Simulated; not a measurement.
### (InSb)3(CdTe)1 [001] superlattice, started as zinc blende: relaxing the cell for a phonon run

The structure is orthorhombic, space group Pmm2 (No. 25). Conventional cell: a = 4.611 Å, b = 4.640 Å, c = 12.973 Å, α = 90.00°, β = 90.00°, γ = 90.00°. Cd has 2 Sb at 2.74 Å and 2 Te at 2.89 Å nearest. Nearest to In lie 2 Sb at 2.80 Å and 2 Te at 2.87 Å. In has 4 Sb at 2.81 to 2.84 Å nearest. Nearest to In lie 4 Sb at 2.81 to 2.84 Å. Nearest to Sb lie 4 In at 2.80 to 2.84 Å. Nearest to Sb lie 4 In at 2.81 to 2.84 Å. Farther neighbours and most contacts between anions are not listed.

| Item | Value |
| --- | --- |
| method | DFT PBEsol, scalar-relativistic, plane waves, PAW |
| program | unnamed code |
| settings of one run | cutoff 420 eV, 8×8×4 k-mesh, Methfessel-Paxton occupations, smearing width 0.2 eV |
| cost | 5 runs, 5.9 min in all on 4 threads of Intel Xeon Platinum 8375C at 2.90GHz (Ice Lake), shared host (the runs of this entry) |
| notes | The structure was built from a prototype and need not be the compound’s stable phase. Spin-orbit coupling is left out, which can matter for the heavy elements here. The starting cell was built on a prototype and not taken from a measurement, so the phase need not exist. |
| space group after relaxation (within 0.01 Å) | Pmm2 |
| lattice constant a | 4.611 Å |
| lattice constant b | 4.640 Å |
| lattice constant c | 12.973 Å |
| volume per atom | 34.7 Å³ |

The largest force component left is 0.41 meV/Å and the pressure is 0.000 GPa, within the tolerances set. The cell now holds 34.70 Å³/atom. The relaxation keeps the symmetry of its start, so it says nothing on stability against lower symmetry.

[Hosts, paths, dates, database ids (printed as entryN), source tags and the programs' standing remarks are cut or masked in the printed files.]
